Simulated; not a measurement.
# How fast states decay through SrLiBr3, part 3 of 3

Aim: relax a made-up compound, SrLiBr3, and see how good a tunnel barrier it would be. It is built by putting Li for Cs in the CsSrBr3 structure of space group P1, with the volume rescaled by atomic radii. The parent structure comes from the Materials Project.

unnamed code; r2SCAN DFT, plane waves, PAW files (the session's first sound run).

So far. Step 5 (Decay over the two-dimensional zone): The least value on the mesh is 0.368 Å⁻¹ at +2.42 eV. At that energy the listed points give about 0.368 Å⁻¹ by interpolation, so the mesh holds no clearly slower state. Step 6 (Decaying states in the gap, plane (001)): At the listed wavevectors the last open channel is at -0.01 eV and the next at +4.94 eV on the grid.

The structure was built from a prototype and need not be the compound's stable phase.

### Step 7. Band edges at another level, cutoff 1170 eV

This step: r2SCAN DFT, plane waves, JTH PAW files (unnamed code).

The edges again with JTH files, at the same atoms. Against that run the cutoff is 1170 eV against 500.

Input file input.yaml:

```yaml
crystal:
  lattice:
    - [6.0451079578, -0.1873221955, -0.186184347]
    - [-0.1816126757, 6.0445626519, 0.1827808427]
    - [-0.1806170165, 0.1845830873, 6.0447328651]
  atoms:
    - { symbol: Li, position: [-0.1601022939, 0.1744176523, 0.1723061589] }
    - { symbol: Sr, position: [0.5320303122, 0.4815365335, 0.4797201329] }
    - { symbol: Br, position: [0.5757864664, 0.4371652007, 0.9764696825] }
    - { symbol: Br, position: [0.0353754215, 0.4385376095, 0.4353125148] }
    - { symbol: Br, position: [0.5769090838, -0.021656996, 0.4361895009] }
kpoints:
  mp_grid: { grid: [4, 4, 4] }
  band_path: { path: [VBM, CBM], npoints: 30 }
scf:
  occupations: { method: fixed }
hamiltonian:
  xc: r2scan
  pseudopotentials: { kind: paw, source: jth }
output:
  eigenvalues: true
```

Started as:

```sh
$ dft run input.yaml --threads 2 --pin off --max-ram 4096MiB --backend cpu --events-out ev --progress --plain --runs-dir out
```

Numbers of over 12 decimals in the logs are rounded to 6 here.

The log of the run:

```text
Warning: <dir> the checks of this Li dataset prove no rule for summing its radial tables, as where they were carried onto another mesh than they were made on, and Gregory's rule is taken, under which a leading mesh point left out moves its sums only by what lay on the interval it spanned. That does not make them correct, and they differ from Quantum ESPRESSO's on this file; a re-export a fraction of a mesh step off can move them. hamiltonian.pseudopotentials.radial_quadrature: simpson_from_first_knot sums it by `pw.x`'s rule; on a PAW file no value gives `pw.x`'s numbers. What more to know: hamiltonian.pseudopotentials.radial_quadrature, in the input reference
Warning: <dir> the checks of this Sr dataset prove no rule for summing its radial tables, as where they were carried onto another mesh than they were made on, and Gregory's rule is taken, under which a leading mesh point left out moves its sums only by what lay on the interval it spanned. That does not make them correct, and they differ from Quantum ESPRESSO's on this file; a re-export a fraction of a mesh step off can move them. hamiltonian.pseudopotentials.radial_quadrature: simpson_from_first_knot sums it by `pw.x`'s rule; on a PAW file no value gives `pw.x`'s numbers. What more to know: hamiltonian.pseudopotentials.radial_quadrature, in the input reference
Warning: <dir> the checks of this Br dataset prove no rule for summing its radial tables, as where they were carried onto another mesh than they were made on, and Gregory's rule is taken, under which a leading mesh point left out moves its sums only by what lay on the interval it spanned. That does not make them correct, and they differ from Quantum ESPRESSO's on this file; a re-export a fraction of a mesh step off can move them. hamiltonian.pseudopotentials.radial_quadrature: simpson_from_first_knot sums it by `pw.x`'s rule; on a PAW file no value gives `pw.x`'s numbers. What more to know: hamiltonian.pseudopotentials.radial_quadrature, in the input reference
[...]
Crystal: 5 atoms, lattice volume = 220.274 Å³
Basis set: ecut = 1170 eV, 20001 PW (Γ), exchange–correlation on 360×360×360 points (64 copies of the dense FFT grid, shifted against one another)
Bands: 22, of which v1, the nominal top of the filled ones, is band 17 counted from 1 (16 counted from 0)
Symmetry: 1 space group operations
[...]
k-points: 36 of 64 (time reversal used)
[...]
SCF iter   1: F=—  HF=-12137.946926 eV  |F-HF|=—  |Δ(HF+E_count)|=         —  Δρ=2.07e-2  dr2=1.69e0  dr2_τ=2.02e-2  ethr=3.10e-3  ⟨swp⟩=5.2  Hψ=3967  notcnv=0  defer=79
[...]
SCF iter   8: F=-12137.703905 eV  HF=-12137.703904 eV  |F-HF|=5.67e-7  |Δ(HF+E_count)|=   1.32e-5  Δρ=4.25e-6  dr2=6.78e-8  dr2_τ=3.99e-9  ethr=2.94e-10  ⟨swp⟩=15.3  Hψ=5660  notcnv=0
SCF 1 converged in 8 iterations: F = -12137.703905 eV  dr2 = 6.78e-8
[...]
SCF converged after 8 iterations
Free energy (F): -12137.703905 eV
[...]
Internal energy: -12137.703905 eV  (E = F + TS)
E sigma→0 (E₀):  -12137.703905 eV
Fermi energy:    -0.854655 eV
[...]
--- Band table (eV; the first three rows and the last of 36) ---
  k-point 0: bands = [... 13 lower, -1.5800, -1.2422, -1.2418, -1.1349, 3.9796, 5.0273, 5.1258, 5.1277, ... 1 higher]
  k-point 1: bands = [... 13 lower, -1.7244, -1.3855, -1.3148, -1.1743, 4.4089, 5.1081, 5.2829, 5.5219, ... 1 higher]
  k-point 2: bands = [... 13 lower, -1.8141, -1.4382, -1.4161, -1.1908, 5.0221, 5.3051, 5.3693, 5.9148, ... 1 higher]
  k-point 35: bands = [... 13 lower, -2.1532, -1.1930, -1.1925, -0.8547, 5.2567, 6.4877, 6.6523, 6.6543, ... 1 higher]
```

The job ended after 5.7 min (2 threads of Arm Neoverse V2, shared host; peak memory 3.2 GiB).

This step gave:

* free energy: -12137.7039 eV
* Fermi energy: -0.8547 eV
* gap on the k-mesh: 4.834 eV
* gap on path: 4.834 eV, by band count; negative where bands overlap
* direct gap on path: 5.115 eV

Electronic bands along the path, in eV, zero at the Fermi level (highest filled level under fixed occupations); v1 is the highest filled band, c1 the lowest empty one:

| point | v4 | v3 | v2 | v1 | c1 | c2 | c3 | c4 |
| --- | --- | --- | --- | --- | --- | --- | --- | --- |
| VBM | -1.30 | -0.34 | -0.34 | 0.00 | 6.11 | 7.34 | 7.51 | 7.51 |
| halfway | -0.99 | -0.63 | -0.52 | -0.27 | 5.82 | 6.26 | 6.65 | 6.70 |
| CBM | -0.73 | -0.39 | -0.39 | -0.28 | 4.83 | 5.88 | 5.98 | 5.98 |

The searched edges give 4.83 eV, as on the mesh.

### Step 8. Complex bands at another level

This step: r2SCAN DFT, plane waves, JTH PAW files; complex bands by layer matching along the plane's normal (unnamed code).

The complex bands at that level, over its own gap, at (0, 0) and (-0.5, -0.5).

Input file input.yaml:

```yaml
crystal:
  lattice:
    - [6.050052037, 0.0, 0.0]
    - [0.37245758, 6.038771745, 0.0]
    - [-0.374241394, -0.349818069, 6.029150449]
  atoms:
    - { symbol: Li, position: [0.1744176523, 0.1723061589, 0.8398977061] }
    - { symbol: Sr, position: [0.4815365335, 0.4797201329, 0.5320303122] }
    - { symbol: Br, position: [0.4371652007, 0.9764696825, 0.5757864664] }
    - { symbol: Br, position: [0.4385376095, 0.4353125148, 0.0353754215] }
    - { symbol: Br, position: [0.978343004, 0.4361895009, 0.5769090838] }
kpoints:
  mp_grid: { grid: [4, 4, 4] }
scf:
  occupations: { method: fixed }
hamiltonian:
  xc: r2scan
  pseudopotentials: { kind: paw, source: jth }
output:
  eigenvalues: true
  transmission:
    leads: [[0, 0]]
    kpoints: [[0.0, 0.0], [-0.5, -0.5]]
    e_range: [-1.0, 5.83]
    de: 0.11
```

The log of the run:

```text
Warning: <dir> the checks of this Li dataset prove no rule for summing its radial tables, as where they were carried onto another mesh than they were made on, and Gregory's rule is taken, under which a leading mesh point left out moves its sums only by what lay on the interval it spanned. That does not make them correct, and they differ from Quantum ESPRESSO's on this file; a re-export a fraction of a mesh step off can move them. hamiltonian.pseudopotentials.radial_quadrature: simpson_from_first_knot sums it by `pw.x`'s rule; on a PAW file no value gives `pw.x`'s numbers. What more to know: hamiltonian.pseudopotentials.radial_quadrature, in the input reference
Warning: <dir> the checks of this Sr dataset prove no rule for summing its radial tables, as where they were carried onto another mesh than they were made on, and Gregory's rule is taken, under which a leading mesh point left out moves its sums only by what lay on the interval it spanned. That does not make them correct, and they differ from Quantum ESPRESSO's on this file; a re-export a fraction of a mesh step off can move them. hamiltonian.pseudopotentials.radial_quadrature: simpson_from_first_knot sums it by `pw.x`'s rule; on a PAW file no value gives `pw.x`'s numbers. What more to know: hamiltonian.pseudopotentials.radial_quadrature, in the input reference
Warning: <dir> the checks of this Br dataset prove no rule for summing its radial tables, as where they were carried onto another mesh than they were made on, and Gregory's rule is taken, under which a leading mesh point left out moves its sums only by what lay on the interval it spanned. That does not make them correct, and they differ from Quantum ESPRESSO's on this file; a re-export a fraction of a mesh step off can move them. hamiltonian.pseudopotentials.radial_quadrature: simpson_from_first_knot sums it by `pw.x`'s rule; on a PAW file no value gives `pw.x`'s numbers. What more to know: hamiltonian.pseudopotentials.radial_quadrature, in the input reference
Engine: dft, aarch64-unknown-linux-gnu
Pseudopotentials: kind: paw
Pseudopotential: Li, paw, valence charge 3, recommended cutoff 1170 eV (normal), Li.paw
Pseudopotential: Sr, paw, valence charge 10, recommended cutoff 690 eV (normal), Sr.paw
Pseudopotential: Br, paw, valence charge 7, recommended cutoff 300 eV (normal), Br.paw
Functional definition: r2SCAN
  parameter k0 = 0.174
  parameter k1 = 0.065
  parameter a1 = 4.9479
  exchange = r2scan_x(k0 = k0, k1 = k1, a1 = a1)
  correlation = r2scan_c
Error: memory limit exceeded: the `transmission` phase of `transmission` needs 10.91 GiB against the run's memory maximum of 4.00 GiB; largest carriers: transmission 8.64 GiB, source scf tables 1.95 GiB, unmodelled-tail allowance 0.30 GiB, source scf state 0.01 GiB; this run sums exchange and correlation above basis.xc_grid: 1 (its plan line states the level, which a resume's fixed deck keeps): xc box scratch, where  [...]
with nothing else changed it takes a maximum of at least 10.91 GiB, with nothing to spare, and 12.00 GiB leaves up to a tenth: --max-ram 12.00GiB where that set the maximum, else more of the term that did, and with no share typed, where 12.00 GiB is over 0.88 of the host's memory or its container's limit, a share of 0.88 or more that holds the maximum too (--max-ram-frac F), where one does; The budget is ten eleventh [...]
`transmission` follows the SCF: where the deck gives it k-points, a mesh or a band count of its own, those are what to reduce (not on a resume, whose deck is fixed)
```

Elapsed: 0.45 s, on 2 threads; peak memory 0.29 GiB.

The program refused the input before any cycle.

The program's message: “Error: memory limit exceeded: the `transmission` phase of `transmission` needs 10.91 GiB against the run's memory maximum of 4.00 GiB; largest carriers: transmission 8.64 GiB, source scf tables 1.95 G …”

### Step 9. The same cell, other settings

This step: r2SCAN DFT, plane waves, PAW files; complex bands by layer matching along the plane's normal; changed: output.transmission.e_range = [-0.1, 0.1], output.transmission.de = 0.035 (unnamed code).

This run repeats an earlier one, its twin (the complex run, plane (100)), with two settings changed (output.transmission.e_range, output.transmission.de; files written aside). It is meant to test what the energy window and step decide. Where the input is shown as a difference, that is against the step before, not the twin.

Edit input.yaml of step 8 so:

```diff
@@ -17,3 +17,2 @@
   xc: r2scan
-  pseudopotentials: { kind: paw, source: jth }
 output:
@@ -23,3 +22,3 @@
     kpoints: [[0.0, 0.0], [-0.5, -0.5]]
-    e_range: [-1.0, 5.83]
-    de: 0.11
+    e_range: [-0.1, 0.1]
+    de: 0.035
```

The log of the run:

```text
[...]
Crystal: 5 atoms, lattice volume = 220.274 Å³
Basis set: ecut = 500 eV, 5575 PW (Γ), exchange–correlation on 180×180×180 points (64 copies of the dense FFT grid, shifted against one another)
Bands: 22, of which v1, the nominal top of the filled ones, is band 17 counted from 1 (16 counted from 0)
Symmetry: 1 space group operations
[...]
k-points: 36 of 64 (time reversal used)
[...]
SCF iter   1: F=—  HF=-12148.739623 eV  |F-HF|=—  |Δ(HF+E_count)|=         —  Δρ=2.29e-3  dr2=2.29e-2  dr2_τ=1.28e-2  ethr=1.77e-3  ⟨swp⟩=7.1  Hψ=4362  notcnv=0  defer=83
[...]
SCF iter   6: F=-12148.805359 eV  HF=-12148.805359 eV  |F-HF|=2.33e-8  |Δ(HF+E_count)|=   3.32e-7  Δρ=2.73e-6  dr2=1.96e-8  dr2_τ=1.85e-9  ethr=2.94e-10  ⟨swp⟩=14.9  Hψ=5071  notcnv=0
SCF 1 converged in 6 iterations: F = -12148.805359 eV  dr2 = 1.96e-8
[...]
transmission: 10 of 20 steps passed
transmission: 20 of 20 steps passed
SCF converged after 6 iterations
Free energy (F): -12148.805359 eV
[...]
Internal energy: -12148.805359 eV  (E = F + TS)
E sigma→0 (E₀):  -12148.805359 eV
Fermi energy:    -0.848845 eV
[...]
--- Band table (eV; the first three rows and the last of 36) ---
  k-point 0: bands = [... 13 lower, -1.5717, -1.2340, -1.2337, -1.1293, 3.9929, 5.0415, 5.1376, 5.1394, ... 1 higher]
  k-point 1: bands = [... 13 lower, -1.7174, -1.3771, -1.3073, -1.1682, 4.4218, 5.1222, 5.2957, 5.5332, ... 1 higher]
  k-point 2: bands = [... 13 lower, -1.8080, -1.4297, -1.4093, -1.1841, 5.0356, 5.3186, 5.3831, 5.9233, ... 1 higher]
  k-point 35: bands = [... 13 lower, -2.1454, -1.1864, -1.1859, -0.8488, 5.2666, 6.4983, 6.6549, 6.6569, ... 1 higher]
--- Transmission ---
  basis      : 383 plane waves across, 10 finite elements along
  points     : 2, as listed
[...]
crystal 0  : Sr1Br3Li1, at the sites [0, 0], period 6.0292 Å: whole cells are its period
[...]
channels       : 0.000000e0 a spin
[...]
slowest decay  : 0.1902 /Å at (-0.5000, -0.5000)
```

Wall time 49 s (2 threads); peak memory 1.2 GiB; 92 s of CPU time.

Numbers from this step:

```
free energy       : -12148.8054 eV
Fermi energy      : -0.8488 eV
gap on the k-mesh : 4.842 eV
```

K parallel (0, 0); values up to 1.5 1/Å, a degenerate pair printed once or twice; energies at which all values exceed this have no row. Table of Im kz of the slowest decaying states by energy, zero at the highest filled level on the SCF mesh:

| energy (eV) | decay 1 (Å⁻¹) | decay 2 (Å⁻¹) | decay 3 (Å⁻¹) | decay 4 (Å⁻¹) |
| --- | --- | --- | --- | --- |
| -0.1000 | 0.214 | 0.299 | 0.505 | 0.539 |
| -0.0650 | 0.223 | 0.318 | 0.510 | 0.550 |
| -0.0300 | 0.231 | 0.334 | 0.514 | 0.559 |
| 0.0050 | 0.239 | 0.349 | 0.518 | 0.567 |
| 0.0400 | 0.246 | 0.363 | 0.522 | 0.574 |
| 0.0750 | 0.252 | 0.375 | 0.526 | 0.580 |

K parallel (-0.5, -0.5); values up to 1.5 1/Å, a degenerate pair printed once or twice; energies at which all values exceed this have no row. Im kz of the slowest decaying states against energy, zero at the highest filled level on the SCF mesh:

| energy (eV) | decay 1 (Å⁻¹) | decay 2 (Å⁻¹) | decay 3 (Å⁻¹) | decay 4 (Å⁻¹) |
| --- | --- | --- | --- | --- |
| -0.1000 | 0.276 | 0.325 | 0.907 | 0.909 |
| -0.0650 | 0.294 | 0.329 | 0.905 | 0.945 |
| -0.0300 | 0.311 | 0.334 | 0.903 | 0.970 |
| 0.0050 | 0.0524 | 0.327 | 0.338 | 0.901 |
| 0.0400 | 0.142 | 0.341 | 0.342 | 0.899 |
| 0.0750 | 0.190 | 0.345 | 0.356 | 0.897 |

K parallel (-0.5, -0.5). The Re kz of states that move upwards, channel 1 by energy, zero at the highest filled level on the SCF mesh:

| energy (eV) | Re kz of states that move upwards, channel 1 (Å⁻¹) |
| --- | --- |
| -0.1000 | 0.198 |
| -0.0650 | 0.261 |
| -0.0300 | 0.331 |
| 0.0050 | - |
| 0.0400 | - |
| 0.0750 | - |

### Step 10. A repeat with changed settings

This step: r2SCAN DFT, plane waves, PAW files; complex bands by layer matching along the plane's normal; changed: output.transmission.temperature = 200.0, output.transmission.e_range = [-1, 1], output.transmission.de = 0.035 (unnamed code).

This run repeats an earlier one, its twin (the complex run, plane (100)), with three settings changed (output.transmission.e_range, output.transmission.de, output.transmission.temperature; files written aside). It is meant to test what the energy window and step decide and how the leads' temperature enters. Where the input is shown as a difference, that is against the step before, not the twin.

Edit input.yaml of step 9 so:

```diff
@@ -22,3 +22,4 @@
     kpoints: [[0.0, 0.0], [-0.5, -0.5]]
-    e_range: [-0.1, 0.1]
+    e_range: [-1, 1]
     de: 0.035
+    temperature: 200.0
```

The log of the run:

```text
[...]
Crystal: 5 atoms, lattice volume = 220.274 Å³
Basis set: ecut = 500 eV, 5575 PW (Γ), exchange–correlation on 180×180×180 points (64 copies of the dense FFT grid, shifted against one another)
Bands: 22, of which v1, the nominal top of the filled ones, is band 17 counted from 1 (16 counted from 0)
Symmetry: 1 space group operations
[...]
k-points: 36 of 64 (time reversal used)
[...]
SCF iter   1: F=—  HF=-12148.739623 eV  |F-HF|=—  |Δ(HF+E_count)|=         —  Δρ=2.29e-3  dr2=2.29e-2  dr2_τ=1.28e-2  ethr=1.77e-3  ⟨swp⟩=7.1  Hψ=4362  notcnv=0  defer=83
[...]
SCF iter   6: F=-12148.805359 eV  HF=-12148.805359 eV  |F-HF|=2.33e-8  |Δ(HF+E_count)|=   3.32e-7  Δρ=2.73e-6  dr2=1.96e-8  dr2_τ=1.85e-9  ethr=2.94e-10  ⟨swp⟩=14.9  Hψ=5071  notcnv=0
SCF 1 converged in 6 iterations: F = -12148.805359 eV  dr2 = 1.96e-8
[...]
transmission: 10 of 20 steps passed
transmission: 20 of 20 steps passed
SCF converged after 6 iterations
Free energy (F): -12148.805359 eV
[...]
Internal energy: -12148.805359 eV  (E = F + TS)
E sigma→0 (E₀):  -12148.805359 eV
Fermi energy:    -0.848845 eV
[...]
--- Band table (eV; the first three rows and the last of 36) ---
  k-point 0: bands = [... 13 lower, -1.5717, -1.2340, -1.2337, -1.1293, 3.9929, 5.0415, 5.1376, 5.1394, ... 1 higher]
  k-point 1: bands = [... 13 lower, -1.7174, -1.3771, -1.3073, -1.1682, 4.4218, 5.1222, 5.2957, 5.5332, ... 1 higher]
  k-point 2: bands = [... 13 lower, -1.8080, -1.4297, -1.4093, -1.1841, 5.0356, 5.3186, 5.3831, 5.9233, ... 1 higher]
  k-point 35: bands = [... 13 lower, -2.1454, -1.1864, -1.1859, -0.8488, 5.2666, 6.4983, 6.6549, 6.6569, ... 1 higher]
--- Transmission ---
  basis      : 383 plane waves across, 10 finite elements along
  points     : 2, as listed
[...]
crystal 0  : Sr1Br3Li1, at the sites [0, 0], period 6.0292 Å: whole cells are its period
[...]
channels       : 0.000000e0 a spin
[...]
slowest decay  : 0.3415 /Å at (0.0000, 0.0000)
```

Elapsed: 2.6 min, on 2 threads; peak memory 1.5 GiB; 4.5 min of CPU time.

K parallel (0, 0); values up to 1.5 1/Å, a degenerate pair printed once or twice; energies at which all values exceed this have no row. The Im kz of the slowest decaying states by energy, zero at the highest filled level on the SCF mesh:

| energy (eV) | decay 1 (Å⁻¹) | decay 2 (Å⁻¹) | decay 3 (Å⁻¹) | decay 4 (Å⁻¹) |
| --- | --- | --- | --- | --- |
| -1.000 | 0.223 | 0.273 | 0.338 | 0.930 |
| -0.895 | 0.308 | 0.310 | 0.330 | 0.826 |
| -0.790 | 0.275 | 0.448 | 0.476 | 0.550 |
| -0.685 | 0.149 | 0.220 | 0.384 | 0.544 |
| -0.615 | 0.155 | 0.246 | 0.322 | 0.638 |
| -0.510 | 0.398 | 0.666 | 0.886 | 1.37 |
| -0.405 | 0.441 | 0.595 | 0.939 | 1.37 |
| -0.300 | 0.133 | 0.389 | 0.470 | 0.763 |
| -0.195 | 0.184 | 0.228 | 0.490 | 0.499 |
| -0.090 | 0.217 | 0.304 | 0.506 | 0.543 |
| -0.020 | 0.234 | 0.339 | 0.515 | 0.561 |
| 0.015 | 0.241 | 0.353 | 0.519 | 0.569 |
| 0.085 | 0.254 | 0.378 | 0.527 | 0.582 |
| 0.190 | 0.271 | 0.409 | 0.536 | 0.598 |
| 0.295 | 0.285 | 0.433 | 0.544 | 0.610 |
| 0.400 | 0.297 | 0.454 | 0.550 | 0.619 |
| 0.505 | 0.307 | 0.471 | 0.555 | 0.627 |
| 0.610 | 0.317 | 0.485 | 0.560 | 0.634 |
| 0.680 | 0.322 | 0.494 | 0.562 | 0.637 |
| 0.785 | 0.329 | 0.505 | 0.565 | 0.642 |
| 0.890 | 0.336 | 0.514 | 0.567 | 0.646 |
| 0.995 | 0.341 | 0.522 | 0.568 | 0.649 |

K parallel (-0.5, -0.5); values up to 1.5 1/Å, a degenerate pair printed once or twice; energies at which all values exceed this have no row. Im kz of the slowest decaying states against energy, zero at the highest filled level on the SCF mesh:

| energy (eV) | decay 1 (Å⁻¹) | decay 2 (Å⁻¹) | decay 3 (Å⁻¹) | decay 4 (Å⁻¹) |
| --- | --- | --- | --- | --- |
| -1.000 | 0.0326 | 0.0869 | 0.782 | 0.958 |
| -0.895 | 0.107 | 0.133 | 0.807 | 0.967 |
| -0.790 | 0.119 | 0.138 | 0.827 | 0.974 |
| -0.685 | 0.0992 | 0.161 | 0.842 | 0.980 |
| -0.615 | 0.0494 | 0.208 | 0.851 | 0.984 |
| -0.510 | 0.246 | 0.863 | 0.979 | 0.983 |
| -0.405 | 0.273 | 0.873 | 0.888 | 0.965 |
| -0.300 | 0.114 | 0.260 | 0.294 | 0.680 |
| -0.195 | 0.175 | 0.217 | 0.311 | 0.762 |
| -0.090 | 0.281 | 0.326 | 0.906 | 0.920 |
| 0.015 | 0.0889 | 0.331 | 0.339 | 0.901 |
| 0.085 | 0.201 | 0.346 | 0.360 | 0.896 |
| 0.190 | 0.288 | 0.356 | 0.398 | 0.889 |
| 0.295 | 0.349 | 0.365 | 0.434 | 0.881 |
| 0.400 | 0.373 | 0.398 | 0.467 | 0.872 |
| 0.505 | 0.380 | 0.442 | 0.499 | 0.862 |
| 0.610 | 0.386 | 0.482 | 0.531 | 0.835 |
| 0.715 | 0.392 | 0.522 | 0.565 | 0.801 |
| 0.785 | 0.396 | 0.549 | 0.591 | 0.777 |
| 0.890 | 0.400 | 0.595 | 0.648 | 0.723 |

### Step 11. Outcome

```json
{"band gap": "4.84 eV", "least decay constant at mid-gap, normal to (100)": "0.368 Å⁻¹", "least decay constant at mid-gap, normal to (001)": "0.368 Å⁻¹", "least decay constant on a mesh, normal to (100)": "0.368 Å⁻¹"}
```

In words: With r2SCAN, the slowest decay at the wavevectors tried is κ = 0.368 Å⁻¹, normal to (100). Through such a film the transmission near mid-gap falls as exp(−2κd), a factor of ten every 3.1 Å. The directions tried decay at nearly the same rate. A free electron under a barrier of half the gap would need a mass of 0.21 mₑ to decay at this rate. The compound is made up by substitution; its stability against other phases and against distortions of the cell's symmetry was not tested. r2SCAN still narrows gaps, if less than LDA and GGA do, so real decay constants are likely larger.

[Logs are printed without paths, hosts, clocks, repeated set-up lines and the standing remarks that a program may print on its own settings, such as how far it seeks lower states.]

[Hosts, paths, dates, database ids (printed as entryN), source tags and the programs' standing remarks are cut or masked in the printed files.]

[New means built here by substitution; the compound itself may be known and measured.]
